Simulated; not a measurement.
A series of runs on Te2Mo (2H monolayer).

The cell holds 3 atoms: 1 Mo and 2 Te. Cell: a = 3.555 Å, b = 3.555 Å, c = 30.400 Å, α = 90.0°, β = 90.0°, γ = 120.0°. Vacuum lies along c.

```xyz
3
Lattice="3.5552 0.0000 0.0000 -1.7776 3.0789 0.0000 0.0000 0.0000 30.4000" Properties=species:S:1:pos:R:3
Mo    0.0000    2.0526   15.2000
Te    1.7776    1.0263   17.0077
Te    1.7776    1.0263   13.3923
```

The structure was relaxed with PBE. The runs that relaxed it are not among those shown. Spin-orbit coupling is left out unless a run names it. PAW set soft_1, made with PBE.

G0W0 on PBE, 9×9×1 mesh, default PAW files, bands and screening cutoff raised together. Program: an electronic-structure code.

```
               run  1000 / bands  G0W0 gap (eV)
1624 bands, 165 eV        0.6158          1.601
 894 bands, 110 eV         1.119          1.603
  166 bands, 33 eV         6.024          1.579
```

Q: Fit the values against 1000 / bands by a straight line and predict the withheld run, 428 bands, 66 eV (1000 / bands = 2.336). How good is the prediction?

Least squares: the means are x = 2.586 and y = 1.594 eV; Σ(x − x̄)(y − ȳ) = -0.07868 and Σ(x − x̄)² = 17.86, so the slope is -0.004407.

G0W0: 1.605 −0.00441 x eV, with an r.m.s. residual of 0.002 eV. It predicts 1.595 eV; the run gave 1.597 eV, a miss of +0.002 eV, 8 % of the range of the series.

The intercept estimates the gap at the basis limit on this mesh.

Limits: not at the basis limit; coarse mesh for a sheet; no spin-orbit coupling.

[Paths, hosts, dates, memory and timing lines, banners, echoed tables and standing remarks are left out of the program output.]

Wall times in the study that this comes from, which may hold more runs than are used here (G0W0, PBE, Te2Mo, 3 atoms, k-mesh 9×9×1, cutoff 420 eV, contour deformation), all on 1 × NVIDIA H100 80GB HBM3 (shared by up to 6 runs) with 3 threads of AMD EPYC 7R13 (Zen 3), shared host:

| empty bands | screening cutoff | wall time |
| --- | --- | --- |
| 871 | 110 eV | 2.5 min |
| 405 | 66 eV | 81 s |
| 143 | 33 eV | 39 s |
| 1601 | 165 eV | 6 min |

[Logs are printed without paths, hosts, clocks, repeated set-up lines and the standing remarks that a program may print on its own settings, such as how far it seeks lower states.]

[Runs of the session that timed out or met a known fault of the program may be left out.]

[Cells called generated may have been cut or substituted from an entry of the Crystallography Open Database or the Materials Project.]

[Hosts, paths, dates, database ids (printed as entryN), source tags and the programs' standing remarks are cut or masked in the printed files.]
